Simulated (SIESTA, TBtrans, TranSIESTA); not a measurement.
# Transport through Si chain with one bond drawn out by 0.5 Å, part 5 of 5

Aim: the current through Si chain with one bond drawn out by 0.5 Å as the bias grows, with the potential solved under bias. The current runs along the third cell vector; the first and last atoms are layers of the leads.

SIESTA 5.4.2, TranSIESTA 5.4.2 and TBtrans 5.4.2; PBE, numerical atomic orbitals (DZP), PseudoDojo norm-conserving files converted to PSML; Green functions with half-infinite leads (the session's first sound run).

So far, transmission at the Fermi level: step 4 (T(E) at 0 V) 2.09; step 10 (bias 0.4 V) 2.06; step 11 (bias 0.7 V) 2.00; step 14 (case bias reversed, bias -0.1 V) 2.09; step 15 (case bias reversed, bias -0.2 V) 2.08.

## (16) Self-consistent junction under bias, case bias reversed, bias -0.4 V (continued)

Level of this step: PBE, numerical atomic orbitals (DZP), PseudoDojo norm-conserving files converted to PSML; open system by non-equilibrium Green functions (TranSIESTA).

Electrostatic, mean over the points within 1.5 Å of the atoms' projections. Potential energy less that at 0 V, bias -0.4 V against z:

| z (Å) | potential energy less that at 0 V, bias -0.4 V (eV) |
| --- | --- |
| 0 | -0.200 |
| 1 | -0.191 |
| 2 | -0.182 |
| 3 | -0.173 |
| 4 | -0.166 |
| 5 | -0.161 |
| 6 | -0.161 |
| 7 | -0.176 |
| 8 | -0.206 |
| 9 | -0.125 |
| 10 | -0.0347 |
| 11 | -0.102 |
| 12 | -0.103 |
| 13 | -0.0712 |
| 14 | 0.0480 |
| 15 | 0.0833 |
| 16 | 0.0863 |
| 17 | 0.00918 |
| 18 | 0.126 |
| 19 | 0.200 |
| 20 | 0.169 |
| 21 | 0.157 |
| 22 | 0.159 |
| 23 | 0.165 |
| 24 | 0.174 |
| 25 | 0.183 |
| 26 | 0.193 |

The open region is not held to a fixed charge; it ends 0.0076 electron under neutrality, which is small. Over a third of the bias falls in the electrode layers or within 2 Å of them; a longer scattering region was not tried.

## (17) Transmission and current under bias, case bias reversed, bias -0.4 V

This step: PBE, numerical atomic orbitals (DZP), PseudoDojo norm-conserving files converted to PSML; open system by non-equilibrium Green functions (TBtrans 5.4.2).

Contents of TBT.fdf:

```
TS.Voltage -0.4 eV
%block TBT.k
  1 0 0 0.0
  0 1 0 0.0
  0 0 1 0.0
%endblock TBT.k
%block TBT.Contour.line
  from -2.0125 eV to 2.0125 eV
  delta 0.025 eV
  method mid-rule
%endblock TBT.Contour.line
TBT.T.Bulk true
TBT.DOS.Gf true
TBT.T.Eig 3
TBT.Elecs.Eta 0.0001 eV
TBT.DOS.A true
TBT.Current.Orb true
%include DEV.fdf
```

Launch:

```
OMP_NUM_THREADS=1 mpirun -n 2 tbtrans TBT.fdf > reverse.tbt-0.4.out
```

Log:

```text
[set-up: chosen lines alone; mixer, timer, moment and ruler lines and repeats of a warning are left out throughout]
                           *  WELCOME TO TBtrans  *
reinit: Reading from file TBT.fdf
reinit: System Label: DEV
tbt: Number of transport k-points = 1
tbt: Electronic temperature (reference)             =  300.0000 K
tbt: Voltage                                        =   -0.4000 Volts
tbt:           >> Electrodes <<
tbt: >> Left
tbt:   Chemical shift                               =   -0.200000 eV
tbt:   Electronic temperature                       =  300.000000 K
[...]
tbt:   Chemical shift                               =    0.200000 eV
tbt:   Electronic temperature                       =  300.000000 K
tbt:   Electrode self-energy imaginary Eta          =  0.1000E-03 eV
ts:              >> TBtrans contour <<
 Left principal cell is perfect!
 Right principal cell is perfect!
Region (4): [A]-device
  [ 5 -- 8 ]
  [ 1 -- 4 ]
  [ 5 -- 7 ]
  [ 9 -- 12 ]
  [ 6 -- 8 ]
Region (2): [TRI] device region
tbt: [memory] sum of electrode and sparse: 625.641 kB
tbt: Estimated file size of DEV.TBT.nc: 1.677 MB
[...]
Currents (ensure entire Fermi function window):
Left -> Right, V [V] / I [A]: -.400000     V / -.318776E-04 A
Left -> Right, V [V] / P [W]: -.400000     V / -.643586E-05 W
```

Elapsed: 1.9 s, on 2 MPI ranks of Arm Neoverse V1, shared host; peak memory 0.21 GiB.

One spin; bias -0.4 V; set to 0 where a lead has no channel. The transmission by energy, zero at the mean Fermi level:

```
energy (eV)  transmission
     -2.000             0
     -1.900             0
     -1.800             0
     -1.700             0
     -1.600             0
     -1.500             0
     -1.400             0
     -1.300             0
     -1.200             0
     -1.100         0.274
     -1.000         0.571
     -0.900         0.773
     -0.800         0.941
     -0.700          1.35
     -0.600          1.59
     -0.500          1.75
     -0.400          1.86
     -0.300          1.94
     -0.200          2.00
     -0.100          2.04
      0.000          2.06
      0.100          2.08
      0.200          2.10
      0.300          2.11
      0.400          2.11
      0.500          2.12
      0.600          2.12
      0.700          2.12
      0.800          2.12
      0.900          2.13
      1.000          2.13
      1.100          2.13
      1.200          2.13
      1.300          2.13
      1.400          2.14
      1.500          2.14
      1.600          2.15
      1.700          2.15
      1.800          2.16
      1.900          2.17
      2.000          2.17
```

The current is -63.8 μA for both spins, so I/V is 2.06 G0. TBtrans prints one spin, half of that.

## (18) Comparing the runs

The runs compared:

| bias (V) | current (A, both spins) |
| --- | --- |
| -0.4 | -6.38e-5 |
| -0.2 | -3.23e-5 |
| -0.1 | -1.62e-5 |
| 0.1 | 1.62e-5 |
| 0.2 | 3.23e-5 |
| 0.4 | 6.38e-5 |
| 0.7 | 1.08e-4 |

The runs together. Transmission against energy, zero at the mean Fermi level:

```csv
energy (eV),-0.4 = 0.4,-0.2 = 0.2,-0.1,0.7
-2.0000,0,0,0,0
-1.7500,0,0,0,0
-1.5000,0,0,0,0
-1.2500,0,0,0.0603,0
-1.0000,0.571,0.495,0.479,0
-0.7500,1.11,1.28,1.30,1.17
-0.5000,1.75,1.77,1.77,1.66
-0.2500,1.97,1.99,1.99,1.90
0.0000,2.06,2.08,2.09,2.00
0.2500,2.10,2.12,2.12,2.05
0.5000,2.12,2.13,2.13,2.08
0.7500,2.12,2.13,2.13,2.11
1.0000,2.13,2.13,2.13,2.12
1.2500,2.13,2.13,2.13,2.14
1.5000,2.14,2.14,2.14,2.15
1.7500,2.16,2.15,2.15,2.17
2.0000,2.17,2.17,2.17,2.19
```

## (19) The I-V curve, case bias reversed

This step: PBE, numerical atomic orbitals (DZP), PseudoDojo norm-conserving files converted to PSML; open system by non-equilibrium Green functions (SIESTA post-processed).

The current through one cell, both spins by bias:

```csv
bias (V),self-consistent (μA),from the zero-bias transmission (μA)
0.000,0,0
-0.100,-16.2,-16.2
-0.200,-32.3,-32.4
-0.400,-63.8,-64.6
```

## (20) What came out

```json
{
  "conductance, first run": "2.09 G₀",
  "current at 0.7 V, first run": "108 μA",
  "current at -0.4 V, bias reversed": "-63.8 μA"
}
```

**Reading.** The junction conducts 2.09 G0 at zero bias and carries 108 μA at 0.7 V. At ±0.4 V the two polarities carry the same current, as the symmetry of the junction demands. The junction passes 70 % of what the lead's channels allow. At 0.7 V the self-consistent current is 0.96 times what the zero-bias transmission gives. The geometry stands as built, unrelaxed; at zero bias the first case bears forces up to 0.84 eV/Å on atoms away from the electrode layers. The leads are evenly spaced chains of single atoms, an idealisation: real ones can dimerise or buckle, and some carry moments. Of the session's 22 records, 5 are not shown: repeated electrode runs and relaxations, cycles of the same form as earlier ones, some side tests of settings, or summaries that rest on unsound runs.

[Logs are printed without paths, hosts, clocks, repeated set-up lines and the standing remarks that a program may print on its own settings, such as how far it seeks lower states.]

[Hosts, paths, dates, database ids (printed as entryN), source tags and the programs' standing remarks are cut or masked in the printed files.]

[The hand estimate by Mott's formula is printed only where it lies within 25 % of the full integral.]
